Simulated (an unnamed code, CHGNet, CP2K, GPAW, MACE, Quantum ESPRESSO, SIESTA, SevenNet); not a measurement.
# Running random packing of Al88Ni5Y8 (at. %) (105 atoms) with CP2K

Wanted: CP2K inputs and outputs for random packing of Al88Ni5Y8 (at. %) (105 atoms), checked against a plane-wave reference.

Calculated with CP2K 2026.2; the method is named at each step.

**1. Starting point**

The cell holds 105 atoms: 92 Al, 5 Ni and 8 Y. Cell: a = 12.476 Å, b = 12.476 Å, c = 12.476 Å, α = 90.0°, β = 90.0°, γ = 90.0°. 105 atoms (92 Al, 5 Ni, 8 Y) packed at random in a cube at 2.98 g/cm³ and pushed apart as soft spheres; a start for melting by ab initio MD, not an equilibrated structure. Then every atom was moved at random, 0.03 Å r.m.s. a Cartesian component.

The yardstick, on the same geometry:

| Property | Result |
| --- | --- |
| method | Kohn-Sham DFT, PBE, SSSP efficiency 1.3.0 pseudopotentials, plane waves (Quantum ESPRESSO 7.5); sssp-pbe-1.3.0-efficiency, cutoffs 60/480 Ry, Γ point |
| r.m.s. force component | 1.362 eV/Å |
| longest force | 5.332 eV/Å |
| pressure | 15.55 GPa |
| time | 26 min on 4 MPI ranks of Arm Neoverse V1, shared host |
| CPU time | 1.7 h |

**2. PBE, DZVP-MOLOPT-SR, 800/50 Ry, diagonalisation**

Method: Kohn-Sham DFT, PBE, GTH-PBE pseudopotentials, Gaussian and plane waves, DZVP-MOLOPT-SR-GTH, diagonalisation.

The input, input.inp:

```
&GLOBAL
  PROJECT cell
  RUN_TYPE ENERGY_FORCE
  PRINT_LEVEL LOW
&END GLOBAL
&FORCE_EVAL
  METHOD QS
  STRESS_TENSOR ANALYTICAL
  &DFT
    BASIS_SET_FILE_NAME BASIS_MOLOPT
    POTENTIAL_FILE_NAME GTH_POTENTIALS
    UKS T
    MULTIPLICITY 5
    &MGRID
      CUTOFF 800
      REL_CUTOFF 50
      NGRIDS 5
    &END MGRID
    &QS
      EPS_DEFAULT 1.0E-12
    &END QS
    &SCF
      SCF_GUESS ATOMIC
      EPS_SCF 5.0E-06
      MAX_SCF 200
      ADDED_MOS 48 48
      &DIAGONALIZATION
        ALGORITHM STANDARD
      &END DIAGONALIZATION
      &SMEAR ON
        METHOD FERMI_DIRAC
        ELECTRONIC_TEMPERATURE [K] 580
      &END SMEAR
      &MIXING
        METHOD BROYDEN_MIXING
        ALPHA 0.15
        NBROYDEN 12
      &END MIXING
      &PRINT
        &RESTART OFF
        &END RESTART
      &END PRINT
    &END SCF
    &XC
      &XC_FUNCTIONAL PBE
      &END XC_FUNCTIONAL
    &END XC
    &PRINT
      &MULLIKEN ON
      &END MULLIKEN
      &HIRSHFELD ON
        SHAPE_FUNCTION DENSITY
      &END HIRSHFELD
    &END PRINT
  &END DFT
  &SUBSYS
    &CELL
      A 12.47570 0.00000 0.00000
      B 0.00000 12.47570 0.00000
      C 0.00000 0.00000 12.47570
    &END CELL
    &COORD
      Al 8.83142 9.64721 4.92853
      Al 3.27200 6.52092 1.43545
      Al 5.98260 6.07454 5.48494
      Al 8.92749 11.28801 9.32858
      Al 9.12049 1.74298 6.78304
      Al 8.96566 9.15242 12.00499
      Al 3.50293 9.19734 1.56021
      Al 11.06432 4.41889 7.24352
      Al 2.11476 3.91937 7.85458
      Al 1.83879 8.87471 3.42196
      Al 7.25050 6.44507 1.79201
      Al 4.59218 4.11785 2.63836
      Al 2.22180 8.65140 10.15035
      Al 8.10209 1.34775 8.97452
      Al 2.22566 0.52273 2.47181
      Al 11.81050 9.93428 7.10404
      Al 10.11991 6.49510 8.71315
      Al 9.45446 4.59293 10.84276
      Al 0.31476 8.62058 8.72575
      Al 5.62168 10.23731 0.16131
      Al 6.39454 12.11964 1.42061
      Al 2.09754 11.13968 10.79198
      Al 6.65753 1.86549 7.20347
      Al 11.77818 0.26386 2.51822
      Al 7.92020 6.00780 7.52372
      Al 6.31532 9.21405 8.10958
      Al 6.20417 12.07897 6.62460
      Al 0.58823 5.60009 6.96381
      Al 3.41647 1.09449 7.16068
      Al 0.58224 2.03404 11.20480
      Al 5.24129 1.32542 0.31763
      Al 6.64106 3.83678 1.44244
      Al 1.09362 6.59141 3.88631
      Al 9.99566 4.53454 5.05727
      Al 4.01031 8.64840 8.11869
      Al 0.33160 0.36317 0.49703
      Al 7.77860 8.39789 10.14025
      Al 11.17798 1.92899 5.61681
      Al 11.56734 3.59936 10.25415
      Al 3.81919 12.00000 0.64013
      Al 3.04045 3.10595 11.31696
      Al 8.12467 1.14976 1.74772
      Al 4.29139 2.51398 8.74447
      Al 0.91921 8.77366 0.25401
      Al 2.36315 4.87488 2.85519
      Al 6.26530 2.20895 10.15522
      Al 5.10593 4.63310 9.54478
      Al 5.21384 0.16668 10.08186
      Al 6.43771 10.59811 10.28197
      Al 1.14552 8.26291 5.53472
      Al 9.93764 2.76374 8.64816
      Al 12.31876 7.10828 1.86387
      Al 7.59633 7.63301 4.73465
      Al 7.86493 4.72380 3.29783
      Al 1.47725 1.48561 8.57767
      Al 0.84997 5.16831 10.10644
[... 32 atom lines left out ...]
      Al 9.55851 9.09503 8.72763
      Al 9.93515 12.13848 7.41406
      Al 3.16509 5.96688 6.43122
      Al 11.09402 5.56591 12.34645
      Ni_up 8.81620 8.07839 6.71604
      Ni_up 7.45273 1.85289 3.94432
      Ni_up 5.32862 10.38652 5.08784
      Ni_up 0.90524 0.17017 5.40061
      Ni_up 11.02590 8.20040 10.30455
      Y 9.01319 11.85840 11.92689
      Y 10.01749 2.35866 0.41457
      Y 0.15170 2.63849 3.55869
      Y 9.99029 2.24388 3.18779
      Y 9.04576 12.27908 4.74364
      Y 11.10075 7.93242 4.11137
      Y 3.82318 0.60707 4.54615
      Y 2.98094 6.19119 8.97901
    &END COORD
    &KIND Al
      BASIS_SET DZVP-MOLOPT-SR-GTH-q3
      POTENTIAL GTH-PBE-q3
    &END KIND
    &KIND Ni_up
      ELEMENT Ni
      BASIS_SET DZVP-MOLOPT-SR-GTH-q18
      POTENTIAL GTH-PBE-q18
      MAGNETIZATION 0.6
    &END KIND
    &KIND Y
      BASIS_SET DZVP-MOLOPT-SR-GTH-q11
      POTENTIAL GTH-PBE-q11
    &END KIND
  &END SUBSYS
  &PRINT
    &FORCES ON
    &END FORCES
    &STRESS_TENSOR ON
    &END STRESS_TENSOR
  &END PRINT
&END FORCE_EVAL
```

Started as:

```sh
$ OMP_NUM_THREADS=2 cp2k.psmp -i input.inp > output.txt
```

Numbers of over 12 decimals in the logs are rounded to 6 here.

Output:

```text
CP2K| version string:                                       CP2K version 2026.2
 CP2K| Input file name                                                 input.inp
 GLOBAL| Basis set file name                                        BASIS_MOLOPT
 GLOBAL| Potential file name                                      GTH_POTENTIALS
 GLOBAL| Run type                                                   ENERGY_FORCE
 GLOBAL| Total number of message passing processes                             1
 GLOBAL| Number of threads for this process                                    2
 TOTAL NUMBERS AND MAXIMUM NUMBERS
  Total number of            - Atomic kinds:                                   3
                             - Atoms:                                        105
                             - Shell sets:                                   105
                             - Shells:                                       564
                             - Primitive Cartesian functions:                454
                             - Cartesian basis functions:                   1691
                             - Spherical basis functions:                   1534
  Maximum angular momentum of- Orbital basis functions:                        3
                             - Local part of the GTH pseudopotential:          2
                             - Non-local part of the GTH pseudopotential:      4
 SCF PARAMETERS         Density guess:                                    ATOMIC
                        max_scf:                                             200
                        eps_scf:                                        5.00E-06
                        added MOs                                        48   48
                        Mixing method:                            BROYDEN_MIXING
                                                charge density mixing in g-space
                        Smear method:                                FERMI_DIRAC
                        Electronic temperature [K]:                        580.0
                        Electronic temperature [a.u.]:                  1.84E-03
                        Accuracy threshold:                             1.00E-10
 Extrapolation method: initial_guess
 Spin 1
 Number of electrons:                                                        229
 Number of occupied orbitals:                                                229
 Number of molecular orbitals:                                               277
 Spin 2
 Number of electrons:                                                        225
 Number of occupied orbitals:                                                225
 Number of molecular orbitals:                                               273
 Number of orbital functions:                                               1534
 Number of independent orbital functions:                                   1534
 SCF WAVEFUNCTION OPTIMIZATION
  Step     Update method      Convergence         Total energy    Change
     1 NoMix/Diag. 0.15E+00     0.78221075     -1357.9609541860 -1.36E+03
     2 Broy./Diag. 0.15E+00     0.25945509     -1310.0504578101  4.79E+01
     3 Broy./Diag. 0.15E+00     0.10482460     -1349.8796369540 -3.98E+01
     4 Broy./Diag. 0.15E+00     0.13277780     -1343.0129833547  6.87E+00
     5 Broy./Diag. 0.15E+00     0.11563188     -1348.6096759411 -5.60E+00
     6 Broy./Diag. 0.15E+00     0.02457734     -1344.0108216456  4.60E+00
     7 Broy./Diag. 0.15E+00     0.02339597     -1340.3320941215  3.68E+00
[...]
27 Broy./Diag. 0.15E+00     0.00000876     -1341.2221336320 -7.56E-06
    28 Broy./Diag. 0.15E+00     0.00000559     -1341.2221333416  2.90E-07
    29 Broy./Diag. 0.15E+00     0.00000168     -1341.2221387704 -5.43E-06
  *** SCF run converged in    29 steps ***
  Electronic density on regular grids:       -453.9999999998        0.0000000002
  Core density on regular grids:              453.9999999991       -0.0000000009
  Total charge density on r-space grids:       -0.0000000007
  Total charge density g-space grids:          -0.0000000007
  Overlap energy of the core charge distribution:               7.1051e-10
  Self energy of the core charge distribution:              -2399.629802
  Core Hamiltonian energy:                                    608.764112
  Hartree energy:                                             649.833211
  Exchange-correlation energy:                               -200.172431
  Electronic entropic energy:                                  -0.017229
  Fermi energy:                                                 0.232437
  Total energy:                                             -1341.222139
  Total energy (extrapolated to T->0):                      -1341.213524
  Integrated spin density:                                          0.0000686567
  Integrated absolute spin density:                                 0.0009205191
 !-----------------------------------------------------------------------------!
                     Mulliken Population Analysis
 #  Atom  Element  Kind  Atomic population (alpha,beta) Net charge  Spin moment
       1     Al       1         1.254506     1.254489     0.491005     0.000018
       2     Al       1         1.495068     1.495070     0.009861    -0.000002
       3     Al       1         1.419213     1.419216     0.161570    -0.000003
       4     Al       1         1.374616     1.374611     0.250773     0.000004
       5     Al       1         1.452697     1.452692     0.094611     0.000005
       6     Al       1         1.552714     1.552698    -0.105412     0.000015
[...]
103     Y        3         5.692174     5.692149    -0.384323     0.000026
     104     Y        3         5.789629     5.789622    -0.579251     0.000006
     105     Y        3         5.615603     5.615614    -0.231216    -0.000011
 # Total charge and spin      227.000034   226.999966     0.000000     0.000069
 !-----------------------------------------------------------------------------!
 !-----------------------------------------------------------------------------!
                           Hirshfeld Charges
  #Atom  Element  Kind  Ref Charge     Population       Spin moment  Net charge
      1       Al     1       3.000    1.504   1.504            0.000     -0.008
      2       Al     1       3.000    1.494   1.494           -0.000      0.011
      3       Al     1       3.000    1.486   1.486           -0.000      0.028
      4       Al     1       3.000    1.530   1.530            0.000     -0.060
      5       Al     1       3.000    1.530   1.530            0.000     -0.061
      6       Al     1       3.000    1.507   1.507            0.000     -0.015
[...]
103       Y      3      11.000    5.435   5.435            0.000      0.130
    104       Y      3      11.000    5.482   5.482           -0.000      0.035
    105       Y      3      11.000    5.523   5.523           -0.000     -0.047
  Total Charge                                                            0.000
 !-----------------------------------------------------------------------------!
 ENERGY| Total FORCE_EVAL ( QS ) energy [hartree]          -1341.222139
 FORCES| Atomic forces [hartree/bohr]
 FORCES|   Atom     x               y               z               |f|
 FORCES|      1  4.02715327E-03  8.42440671E-03  1.34606033E-02   1.63821987E-02
 FORCES|      2  6.83088526E-03  2.25170595E-02  5.84850133E-03   2.42463179E-02
 FORCES|      3 -2.19397620E-02 -4.01911770E-02  2.97012086E-02   5.45788023E-02
 FORCES|      4 -7.98028192E-02 -1.81167677E-02  2.67710634E-03   8.18771892E-02
 FORCES|      5 -2.64434008E-02  8.98269856E-03 -4.21085720E-02   5.05279542E-02
 FORCES|      6 -1.76429196E-02  8.74231147E-03  1.50570972E-02   2.47874323E-02
[...]
FORCES|    103 -1.83270411E-02  3.07601130E-02  4.33806890E-02   5.62489925E-02
 FORCES|    104 -1.12416261E-02 -1.56412171E-02  5.68647442E-02   6.00384957E-02
 FORCES|    105  1.64361230E-02  2.40972130E-02  1.61585932E-02   3.33454937E-02
 FORCES| Sum    -8.95783490E-04 -1.33735913E-03  2.59799308E-03
 FORCES| Total atomic force                                       3.05622734E-03
 STRESS| Analytical stress tensor [bar]
 STRESS|                        x                   y                   z
 STRESS|      x        1.42086361727E+05   2.46873860703E+04   2.83539050471E+04
 STRESS|      y        2.46873860703E+04   1.58954248499E+05  -2.33563506701E+03
 STRESS|      z        2.83539050471E+04  -2.33563506701E+03   1.54538404270E+05
 STRESS| 1/3 Trace                                             1.51859671498E+05
```

Banners, paths, timers and routine set-up lines are dropped from the logs unmarked, and long logs keep their key lines alone; longer cuts are marked.

Against the reference:

```yaml
r_m_s_force_component: 1.346 eV/Å
r_m_s_difference_of_force_components: 33.57 meV/Å
longest_difference_of_force_vectors: 133.1 meV/Å
force_difference_over_r_m_s_force: 2.465 %
slope_of_forces_against_the_reference_s: 0.9882
correlation_of_force_components: 0.9998
pressure: 15.19 GPa
pressure_difference: -0.3617 GPa
```

Length of the force difference by element (eV/Å):

```
element  atoms   mean   most
     Al     92  0.053   0.13
     Ni      5  0.054  0.074
      Y      8  0.037  0.062
```

Local excerpt of 13 atoms (numbers count through the whole input) about Al35, picked at random; x, y, z are measured from there.

```
atom      x      y      z  distance (Å)  bonds  Hirshfeld charge (e)     Fx     Fy  Fz (eV/Å)
Al35   0.00   0.00   0.00          0.00      3                  0.02  -1.14   0.71       0.45
Al26   2.31   0.57  -0.01          2.37      3                  0.08   2.03   0.20      -1.13
Al84  -0.23   0.03  -2.49          2.50      3                  0.06   0.43  -0.69      -1.26
Al13  -1.79   0.00   2.03          2.71      4                 -0.03   1.15   0.41       0.78
Y105  -1.03  -2.46   0.86          2.80      7                 -0.05   0.85   1.24       0.83
Al66  -1.26   2.78  -0.33          3.07      2                  0.07   0.22  -1.00       2.80
Al91  -0.85  -2.68  -1.69          3.28      3                  0.01   0.52   0.86      -2.70
Al80  -2.11   1.83  -2.27          3.61      4                  0.03  -0.33   1.16      -2.08
Ni95   1.32   1.74  -3.03          3.73      4                 -0.17   0.64   0.08      -0.09
Al19  -3.70  -0.03   0.61          3.75      4                  0.05  -0.20  -2.36      -0.13
Al49   2.43   1.95   2.16          3.79      4                 -0.01   1.02  -0.51      -0.24
Al50  -2.86  -0.39  -2.58          3.88      4                 -0.04  -1.02  -1.02       3.81
Al75   2.60  -2.37   1.80          3.95      3                 -0.01   0.92   0.91       0.12
```

Forces lie 2.5 % from the reference's.

[end of part 1 of 2]

[Also dropped from logs without a mark: logging warnings of Python, and SIESTA's first energy breakdown and zero terms.]

[Logs are printed without paths, hosts, clocks, repeated set-up lines and the standing remarks that a program may print on its own settings, such as how far it seeks lower states.]

[Hosts, paths, dates, database ids (printed as entryN), source tags and the programs' standing remarks are cut or masked in the printed files.]
